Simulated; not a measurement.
# Si on Nb(110): change of the work function

Wanted: Δφ(θ) for Si/Nb(110), starting from the hollow site.

Program: an electronic-structure code. Level of theory: plane-wave DFT, PBE, built-in PAW. Results are calculated unless marked as measured.

### Step 1. The starting structure

The cell holds 4 atoms: 4 Nb. Cell: a = 2.858 Å, b = 2.858 Å, c = 25.000 Å, α = 90.0°, β = 90.0°, γ = 70.5°. Vacuum lies along c.

### Step 2. The clean slab

The bare slab comes first, as the zero from which every change is counted. The two lowest layers are held at bulk places and the upper ones relax. The dipole correction removes the false field that a one-sided slab makes across the periodic vacuum, so each face gets a flat vacuum level of its own.

File input.yaml:

```yaml
crystal:
  lattice:
    - [2.3334523779, -1.65, 0.0]
    - [2.3334523779, 1.65, 0.0]
    - [0.0, 0.0, 25.0003571337]
  atoms:
    - { symbol: Nb, position: [0.0, 0.0, 0.3599948573] }
    - { symbol: Nb, position: [0.5, 0.5, 0.4533316191] }
    - { symbol: Nb, position: [0.0, 0.0, 0.5466683809] }
    - { symbol: Nb, position: [0.5, 0.5, 0.6400051427] }
kpoints:
  mp_grid: { grid: [12, 12, 1] }
hamiltonian:
  xc: pbe
scf:
  occupations: { method: fermi_dirac, width: 0.1 }
  convergence: { dr2_threshold: 1.0e-08 }
efield:
  axis: 3
  dipole_correction: true
  ramp_position: 0.97
  ramp_width: 0.06
relax:
  f_tol: 0.02
  max_steps: 60
  constraints: [{ sites: [0, 1] }]
output:
  write_potential: true
  write_density: true
  volumetric_format: npy
```

The run is started by

```console
$ dft run input.yaml --threads 4 --pin off --max-ram 16384MiB --backend cpu --events-out ev --progress --plain --runs-dir out
```

Numbers of over 12 decimals in the logs are rounded to 6 here.

Output:

```text
Engine: dft, aarch64-unknown-linux-gnu
Pseudopotentials: kind: paw
Pseudopotential: Nb, paw, valence charge 13, recommended cutoff 420 eV (normal), Nb.paw
Functional definition: PBE
  parameter kappa = 0.804
  parameter beta = 0.066725
  exchange = pbe_x(kappa = kappa, mu = beta*pi^2/3)
  correlation = pbe_c(beta = beta)
Crystal: 4 atoms, lattice volume = 192.513 Å³
Basis set: ecut = 420 eV, 3769 PW (Γ), exchange–correlation on 40×40×360 points (8 copies of the dense FFT grid, shifted against one another)
Bands: 32, of which v1, the nominal top of the filled ones, is band 26 counted from 1 (25 counted from 0)
Symmetry: 4 space group operations
k-points: 43 of 144
Non-local potential: Nb, projectors of the file, l = 0: 3, l = 1: 2, l = 2: 2, l = 3: 1
PAW form: soft (Blöchl's): semilocal exchange-correlation on the pseudo side does not see the compensation charge
PAW one-centre angular grid: Nb, 590 points (default); XC on 64 Gauss nodes
Initial density: superposition of atomic densities (neutral atoms: chi_scale 0, normalization atom), corrected by the library's trained network
Initial wavefunctions: pseudopotential atomic-orbital guess
Functional: x = pbe(κ = 0.804, μ = 0.219515), c = pbe(β = 0.066725)
SCF iter   1: F=—  HF=-18207.315250 eV  |F-HF|=—  |Δ(HF+E_count)|=         —  Δρ=9.75e-3  dr2=3.31e0  ethr=1.77e-3  p=0.000 e·Å  D=2.85e-14 V/Å  ΔV_dip=-0.00 eV  dr2_dipole=3.46e-7  V_vac-E_F(+/−)=4.87/4.87 eV  ⟨swp⟩=7.8  Hψ=6620  notcnv=0
efield: sawtooth ramp at fractional position 0.9700 (set: `efield.ramp_position`, or a place that a band, a saddle search or an elastic batch's reference lends), width 0.0600; the density the first Hamiltonian is built on has a dipole p = 0.000 e·Å; the dipole correction subtracts the counter field D = 2.85e-14 V/Å, which shifts the + side's vacuum level by -0.00 eV against the − side's; the planar-averaged density in the ramp window peaks in size at 3.8e-6 e/Å³
preconditioner: auto → LDOS  [metal: Δε(μ)=0.022 eV  Ē_g=3.353 eV  σ=0.100 eV  W_gap=0.06  n_scr=16 (ndim 8)  ℏωp=12.0 eV  f_vac=0.550  D(μ)=4.82/eV (n_scr^D=16)  β→1.0]
SCF iter   2: F=—  HF=-18207.212039 eV  |F-HF|=—  |Δ(HF+E_count)|=   1.03e-1  Δρ=3.07e-3  dr2=1.93e-1  ethr=1.77e-3  p=-0.000 e·Å  D=-8.90e-6 V/Å  ΔV_dip=0.00 eV  dr2_dipole=7.29e-7  V_vac-E_F(+/−)=4.49/4.49 eV  ⟨swp⟩=2.1  Hψ=1844  notcnv=0
SCF iter   3: F=—  HF=-18207.208754 eV  |F-HF|=—  |Δ(HF+E_count)|=   3.28e-3  Δρ=5.93e-4  dr2=5.77e-3  ethr=3.70e-4  p=-0.000 e·Å  D=-3.40e-6 V/Å  ΔV_dip=0.00 eV  dr2_dipole=4.10e-8  V_vac-E_F(+/−)=4.55/4.55 eV  ⟨swp⟩=1.2  Hψ=1387  notcnv=0
SCF iter   4: F=—  HF=-18207.208629 eV  |F-HF|=—  |Δ(HF+E_count)|=   1.26e-4  Δρ=1.54e-4  dr2=7.62e-5  ethr=1.11e-5  p=0.000 e·Å  D=1.34e-7 V/Å  ΔV_dip=-0.00 eV  dr2_dipole=3.51e-10  V_vac-E_F(+/−)=4.53/4.53 eV  ⟨swp⟩=2.0  Hψ=1725  notcnv=0
SCF iter   5: F=—  HF=-18207.208643 eV  |F-HF|=—  |Δ(HF+E_count)|=   1.47e-5  Δρ=3.90e-5  dr2=6.01e-6  ethr=1.46e-7  p=0.000 e·Å  D=1.81e-7 V/Å  ΔV_dip=-0.00 eV  dr2_dipole=6.51e-11  V_vac-E_F(+/−)=4.53/4.53 eV  ⟨swp⟩=2.6  Hψ=2386  notcnv=0
SCF iter   6: F=—  HF=-18207.208496 eV  |F-HF|=—  |Δ(HF+E_count)|=   1.47e-4  Δρ=1.47e-5  dr2=2.08e-6  ethr=1.16e-8  p=-0.000 e·Å  D=-1.62e-7 V/Å  ΔV_dip=0.00 eV  dr2_dipole=6.95e-12  V_vac-E_F(+/−)=4.53/4.53 eV  ⟨swp⟩=3.0  Hψ=2770  notcnv=0
SCF iter   7: F=—  HF=-18207.208496 eV  |F-HF|=—  |Δ(HF+E_count)|=   1.30e-7  Δρ=4.32e-6  dr2=5.36e-8  ethr=4.00e-9  p=-0.000 e·Å  D=-7.89e-8 V/Å  ΔV_dip=0.00 eV  dr2_dipole=7.06e-14  V_vac-E_F(+/−)=4.53/4.53 eV  ⟨swp⟩=2.1  Hψ=1842  notcnv=0
SCF iter   8: F=-18207.208496 eV  HF=-18207.208496 eV  |F-HF|=1.09e-8  |Δ(HF+E_count)|=   6.18e-8  Δρ=1.14e-6  dr2=3.94e-9  ethr=1.92e-11  p=-0.000 e·Å  D=-4.82e-8 V/Å  ΔV_dip=0.00 eV  dr2_dipole=6.75e-14  V_vac-E_F(+/−)=4.53/4.53 eV  ⟨swp⟩=10.7  Hψ=10041  notcnv=0
SCF 1 converged in 8 iterations: F = -18207.208496 eV  dr2 = 3.94e-9
  greatest PAW one-centre occupation: 0.998 electrons in one spin orbital (limit 2), on the Nb atom at site 1 (counted from 0), in its partial waves of l = 0
relax step   1: F+E_penalty+E_count = -18207.20849629 eV  Δ(F+E_penalty+E_count) = +0.000e0 eV  max|allowed force component| = 3.894e-1 eV/Å  Δτ_max = 0.0000 Å  (8 SCF iters, accepted)
Initial density: handed on by an earlier stage of this run
Initial wavefunctions: those handed on with the density
iter 1 solved again at ethr=8.91e-4 eV; its pass at ethr=3.10e-3 eV (dr2=4.63e-1 eV) is discarded
SCF iter   1: F=—  HF=-18207.238086 eV  |F-HF|=—  |Δ(HF+E_count)|=         —  Δρ=7.19e-3  dr2=5.38e-1  ethr=8.91e-4  p=0.000 e·Å  D=2.41e-7 V/Å  ΔV_dip=-0.00 eV  dr2_dipole=3.75e-2  V_vac-E_F(+/−)=4.55/4.55 eV  ⟨swp⟩=1.5  Hψ=5041  notcnv=0
efield: sawtooth ramp at fractional position 0.9700 (set: `efield.ramp_position`, or a place that a band, a saddle search or an elastic batch's reference lends), width 0.0600; the density the first Hamiltonian is built on has a dipole p = 0.000 e·Å; the dipole correction subtracts the counter field D = 2.41e-7 V/Å, which shifts the + side's vacuum level by -0.00 eV against the − side's; the planar-averaged density in the ramp window peaks in size at 1.7e-6 e/Å³
eigensolver tolerance schedule calibrated: the retry pair's looser diagonalisation under-reported the residual by θ = 0.14 (0.26/decade); ethr = c·dr2/N_el runs at the constant in force after the calibration composes with the one it found (an armed cap, an earlier calibration), c = 1.5e-2
preconditioner: auto → LDOS  [metal: Δε(μ)=0.018 eV  Ē_g=3.370 eV  σ=0.100 eV  W_gap=0.04  n_scr=16 (ndim 8)  ℏωp=12.0 eV  f_vac=0.554  D(μ)=5.21/eV (n_scr^D=16)  β→1.0]
SCF iter   2: F=—  HF=-18207.209043 eV  |F-HF|=—  |Δ(HF+E_count)|=   2.90e-2  Δρ=3.22e-3  dr2=5.71e-2  ethr=1.58e-4  p=0.007 e·Å  D=6.44e-3 V/Å  ΔV_dip=-0.16 eV  dr2_dipole=5.95e-4  V_vac-E_F(+/−)=4.37/4.53 eV  ⟨swp⟩=3.3  Hψ=2989  notcnv=0
SCF iter   3: F=—  HF=-18207.204924 eV  |F-HF|=—  |Δ(HF+E_count)|=   4.12e-3  Δρ=1.43e-3  dr2=1.52e-2  ethr=1.68e-5  p=0.003 e·Å  D=2.81e-3 V/Å  ΔV_dip=-0.07 eV  dr2_dipole=7.68e-6  V_vac-E_F(+/−)=4.46/4.54 eV  ⟨swp⟩=3.1  Hψ=2994  notcnv=0
SCF iter   4: F=—  HF=-18207.202553 eV  |F-HF|=—  |Δ(HF+E_count)|=   2.37e-3  Δρ=3.42e-4  dr2=7.98e-4  ethr=4.45e-6  p=0.004 e·Å  D=3.39e-3 V/Å  ΔV_dip=-0.08 eV  dr2_dipole=2.67e-7  V_vac-E_F(+/−)=4.44/4.53 eV  ⟨swp⟩=2.6  Hψ=2412  notcnv=0
SCF iter   5: F=—  HF=-18207.202529 eV  |F-HF|=—  |Δ(HF+E_count)|=   2.35e-5  Δρ=9.09e-5  dr2=2.93e-5  ethr=2.34e-7  p=0.004 e·Å  D=3.58e-3 V/Å  ΔV_dip=-0.09 eV  dr2_dipole=4.90e-7  V_vac-E_F(+/−)=4.44/4.53 eV  ⟨swp⟩=3.2  Hψ=2733  notcnv=0
SCF iter   6: F=—  HF=-18207.202389 eV  |F-HF|=—  |Δ(HF+E_count)|=   1.40e-4  Δρ=2.49e-5  dr2=4.44e-6  ethr=8.60e-9  p=0.004 e·Å  D=3.50e-3 V/Å  ΔV_dip=-0.09 eV  dr2_dipole=1.74e-6  V_vac-E_F(+/−)=4.44/4.53 eV  ⟨swp⟩=3.0  Hψ=2702  notcnv=0
SCF iter   7: F=—  HF=-18207.202390 eV  |F-HF|=—  |Δ(HF+E_count)|=   4.75e-7  Δρ=7.49e-6  dr2=1.67e-7  ethr=1.30e-9  p=0.004 e·Å  D=3.50e-3 V/Å  ΔV_dip=-0.09 eV  dr2_dipole=3.59e-9  V_vac-E_F(+/−)=4.44/4.53 eV  ⟨swp⟩=2.7  Hψ=2651  notcnv=0
SCF iter   8: F=-18207.202390 eV  HF=-18207.202390 eV  |F-HF|=1.21e-8  |Δ(HF+E_count)|=   1.49e-7  Δρ=1.97e-6  dr2=9.33e-9  ethr=2.94e-12  p=0.004 e·Å  D=3.48e-3 V/Å  ΔV_dip=-0.09 eV  dr2_dipole=2.89e-9  V_vac-E_F(+/−)=4.44/4.53 eV  ⟨swp⟩=8.0  Hψ=10634  notcnv=0
SCF 2 converged in 8 iterations: F = -18207.202390 eV  dr2 = 9.33e-9
  greatest PAW one-centre occupation: 0.998 electrons in one spin orbital (limit 2), on the Nb atom at site 2 (counted from 0), in its partial waves of l = 0
relax step   2: F+E_penalty+E_count = -18207.20238996 eV  Δ(F+E_penalty+E_count) = +6.106e-3 eV  max|allowed force component| = 5.460e-1 eV/Å  Δτ_max = 0.1121 Å  (8 SCF iters, rejected (line search))
SCF iter   1: F=—  HF=-18207.232312 eV  |F-HF|=—  |Δ(HF+E_count)|=         —  Δρ=3.81e-3  dr2=1.71e-1  ethr=2.81e-3  p=0.004 e·Å  D=3.48e-3 V/Å  ΔV_dip=-0.09 eV  dr2_dipole=1.74e-2  V_vac-E_F(+/−)=4.43/4.51 eV  ⟨swp⟩=3.3  Hψ=2664  notcnv=0
efield: sawtooth ramp at fractional position 0.9700 (set: `efield.ramp_position`, or a place that a band, a saddle search or an elastic batch's reference lends), width 0.0600; the density the first Hamiltonian is built on has a dipole p = 0.004 e·Å; the dipole correction subtracts the counter field D = 3.48e-3 V/Å, which shifts the + side's vacuum level by -0.09 eV against the − side's; the planar-averaged density in the ramp window peaks in size at 6.3e-7 e/Å³
preconditioner: auto → LDOS  [metal: Δε(μ)=0.008 eV  Ē_g=3.319 eV  σ=0.100 eV  W_gap=0.02  n_scr=16 (ndim 8)  ℏωp=12.0 eV  f_vac=0.550  D(μ)=5.23/eV (n_scr^D=16)  β→1.0]
SCF iter   2: F=—  HF=-18207.224856 eV  |F-HF|=—  |Δ(HF+E_count)|=   7.46e-3  Δρ=1.60e-3  dr2=1.23e-2  ethr=3.28e-4  p=0.001 e·Å  D=6.92e-4 V/Å  ΔV_dip=-0.02 eV  dr2_dipole=1.65e-4  V_vac-E_F(+/−)=4.51/4.53 eV  ⟨swp⟩=2.0  Hψ=2164  notcnv=0
SCF iter   3: F=—  HF=-18207.224244 eV  |F-HF|=—  |Δ(HF+E_count)|=   6.13e-4  Δρ=7.77e-4  dr2=4.90e-3  ethr=2.36e-5  p=0.002 e·Å  D=2.17e-3 V/Å  ΔV_dip=-0.05 eV  dr2_dipole=2.59e-4  V_vac-E_F(+/−)=4.47/4.53 eV  ⟨swp⟩=3.0  Hψ=2617  notcnv=0
SCF iter   4: F=—  HF=-18207.223479 eV  |F-HF|=—  |Δ(HF+E_count)|=   7.65e-4  Δρ=1.96e-4  dr2=2.48e-4  ethr=9.42e-6  p=0.002 e·Å  D=1.60e-3 V/Å  ΔV_dip=-0.04 eV  dr2_dipole=3.10e-5  V_vac-E_F(+/−)=4.49/4.53 eV  ⟨swp⟩=2.2  Hψ=1964  notcnv=0
SCF iter   5: F=—  HF=-18207.223472 eV  |F-HF|=—  |Δ(HF+E_count)|=   6.98e-6  Δρ=5.31e-5  dr2=1.59e-5  ethr=4.77e-7  p=0.001 e·Å  D=1.41e-3 V/Å  ΔV_dip=-0.04 eV  dr2_dipole=1.61e-7  V_vac-E_F(+/−)=4.49/4.53 eV  ⟨swp⟩=2.1  Hψ=1981  notcnv=0
SCF iter   6: F=—  HF=-18207.223476 eV  |F-HF|=—  |Δ(HF+E_count)|=   4.05e-6  Δρ=1.30e-5  dr2=6.58e-7  ethr=3.06e-8  p=0.002 e·Å  D=1.41e-3 V/Å  ΔV_dip=-0.04 eV  dr2_dipole=8.08e-8  V_vac-E_F(+/−)=4.49/4.53 eV  ⟨swp⟩=2.4  Hψ=2238  notcnv=0
SCF iter   7: F=—  HF=-18207.223328 eV  |F-HF|=—  |Δ(HF+E_count)|=   1.48e-4  Δρ=4.71e-6  dr2=9.91e-8  ethr=1.27e-9  p=0.001 e·Å  D=1.40e-3 V/Å  ΔV_dip=-0.04 eV  dr2_dipole=1.72e-8  V_vac-E_F(+/−)=4.49/4.53 eV  ⟨swp⟩=3.0  Hψ=2706  notcnv=0
SCF iter   8: F=-18207.223328 eV  HF=-18207.223328 eV  |F-HF|=7.40e-9  |Δ(HF+E_count)|=   5.84e-8  Δρ=1.53e-6  dr2=8.89e-9  ethr=1.92e-11  p=0.001 e·Å  D=1.41e-3 V/Å  ΔV_dip=-0.04 eV  dr2_dipole=7.79e-10  V_vac-E_F(+/−)=4.49/4.53 eV  ⟨swp⟩=8.6  Hψ=10247  notcnv=0
SCF 3 converged in 8 iterations: F = -18207.223328 eV  dr2 = 8.89e-9
relax step   3: F+E_penalty+E_count = -18207.22332794 eV  Δ(F+E_penalty+E_count) = -1.483e-2 eV  max|allowed force component| = 4.453e-3 eV/Å  Δτ_max = 0.0537 Å  (8 SCF iters, accepted)
NSCF: frozen V_eff on 43 k-points
the search or the solves at the SCF's close seem to have found levels that the self-consistency loop had missed (the run counts 1). By its estimate they hold under 1e-12 electrons; where the run keeps them, the occupations were computed again with them
WARN: The output density's exchange-correlation potential varies sharply where the density is thin. Do not read a vacuum level from v_tot or v_xc, or from such a field of the output density. On a cell that repeats whose density bears no net charge and no dipole along the vacuum's axis use v_es (v_loc + v_h of the components); under efield.dipole_correction with no amplitude use v_es + v_field, which holds any externa [...]
SCF converged after 8 iterations
Free energy (F): -18207.223328 eV
Harris-Foulkes:  -18207.223328 eV  (|F-HF|=7.40e-9)
Internal energy: -18207.049194 eV  (E = F + TS)
E sigma→0 (E₀):  -18207.136261 eV
Entropy (-TS):   -0.174134 eV (-43.533 meV/atom)
Fermi energy:    4.006922 eV
Dipole field:    D = 0.001448 V/Å  (p = 0.001540 e·Å, saw-weighted, corrected)
Work function:   Φ+ = 4.4924 eV   Φ− = 4.5286 eV
Levels:          The Fermi level and band energies are counted from a zero that moves with the ramp; work functions are not
--- Per-component energies (eV) ---
  E_band       = -991.310328
  E_kinetic    = 1574.965990
  E_local      = -56308.310229  (includes V_loc(G=0)·N_el)
  E_nonlocal   = 481.684187
  E_hartree    = 27269.689687
  E_xc         = -699.311284
  E_vxc        = -847.940007  (∫ρ·V_xc dr)
  E_paw        = -12294.007992  (= ΣΔE_a)
  E_vpaw       = -431.089472  (= ΣTr[D̂ρ^β])
  E_aug_tail   = 0.000027  (compensation charges beyond the density's cutoff)
  E_efield     = 0.000001  (sawtooth field / dipole correction)
  E_vefield    = 0.000464  (∫n·V_field dr)
  E_ewald      = 21768.240419
  E_smearing   = -0.174134  (= −TS)
  E_closure    = -0.000000  (closes the sum)
  Σ components = -18207.223328   (vs F -18207.223328, Δ=0.00e0)
--- Forces (eV/Å), atoms counted from 1 ---
  atom   1  Nb     0.00000000     0.00000000     0.34062080
  atom   2  Nb     0.00000000     0.00000000    -0.33312820
  atom   3  Nb     0.00000000     0.00000000    -0.00306116
  atom   4  Nb     0.00000000     0.00000000    -0.00445260
  max |Σ_I F_I| component: 2.12e-5 eV/Å
--- Band table (eV; the first three rows and the last of 43) ---
  k-point 0: bands = [... 22 lower, 3.4466, 3.5123, 3.6764, 4.0611, 4.1727, 4.6389, 4.6520, 5.6784, ... 2 higher]
  k-point 1: bands = [... 22 lower, 3.4048, 3.4548, 3.6401, 4.0028, 4.2565, 4.3791, 4.7400, 5.2644, ... 2 higher]
  k-point 2: bands = [... 22 lower, 3.1785, 3.3530, 3.5747, 3.7357, 3.8698, 4.4583, 4.7888, 5.0334, ... 2 higher]
  k-point 42: bands = [... 22 lower, 2.6735, 3.3174, 3.8761, 5.5518, 5.7661, 6.0386, 6.2753, 6.6835, ... 2 higher]
--- Relaxed structure (3 steps of the walk, 2 accepted, 0 SCFs on fresh bases) ---
  F+E_penalty+E_count = -18207.22332794 eV   max|allowed force component| = 4.453e-3 eV/Å
  atoms:
    - { symbol: Nb, position: [0.0, 0.0, 0.359995] }
    - { symbol: Nb, position: [0.5, 0.5, 0.4533316191] }
    - { symbol: Nb, position: [0.0, 0.0, 0.547835] }
    - { symbol: Nb, position: [0.5, 0.5, 0.637856] }
```

The job ended after 17 s (4 threads of Arm Neoverse V1, shared host; peak memory 0.56 GiB).

The steps of the relaxation:

```tsv
step	energy less that of the first step (eV)	largest force component (eV/Å)
1	0.0000	0.3894
2	0.0061	0.5460
3	-0.0148	0.0045
```

Relaxation step 2 was tried and not accepted.

The run keeps the 4 symmetry operations that it works with, so distortions that break them were not tested.

The atoms that moved most (Å):

```tsv
atom	dx	dy	dz	length
Nb4	0.000	0.000	-0.054	0.054
Nb3	0.000	0.000	0.029	0.029
```

This step gave:

| Item | Value |
| --- | --- |
| energy at zero smearing | -18207.1363 eV |
| work function, upper face | 4.492 eV |
| work function, lower face | 4.529 eV |
| dipole along the normal | 0.001540 e·Å |
| step between the vacuum levels | -0.03620 eV |

Running mean over 2.333 Å of the planar mean; the ramp of the sawtooth is left out. The electron's electrostatic potential energy less the Fermi level by z:

```tsv
z (Å)	electron's electrostatic potential energy less the Fermi level (eV)
3.5	4.53
4.0	4.53
4.5	4.52
5.0	4.51
5.5	4.47
6.0	4.34
6.5	3.95
7.0	2.78
7.5	-0.525
8.0	-5.88
8.5	-9.88
9.0	-11.0
9.5	-11.1
10.0	-11.0
10.5	-10.9
11.0	-10.9
11.5	-10.9
12.0	-10.8
12.5	-10.6
13.0	-10.7
13.5	-10.9
14.0	-11.2
14.5	-11.7
15.0	-11.8
15.5	-11.5
16.0	-11.1
16.5	-9.62
17.0	-5.33
17.5	-0.0576
18.0	2.95
18.5	3.98
19.0	4.33
19.5	4.44
20.0	4.48
20.5	4.49
21.0	4.49
21.5	4.49
```

The relaxation took 3 steps and lowered the energy by 0.015 eV; the largest force on the free atoms ends at 0.0045 eV/Å.

The work function of the upper face is 4.49 eV.

(Continued in part 2 of 4.)

[Logs are printed without paths, hosts, clocks, repeated set-up lines and the standing remarks that a program may print on its own settings, such as how far it seeks lower states.]

[Hosts, paths, dates, database ids (printed as entryN), source tags and the programs' standing remarks are cut or masked in the printed files.]

[Maps of the electrostatic potential energy from the program leave out the sawtooth potential of an applied field or a dipole correction, so their vacuum need not be flat; planar profiles and work functions include it.]
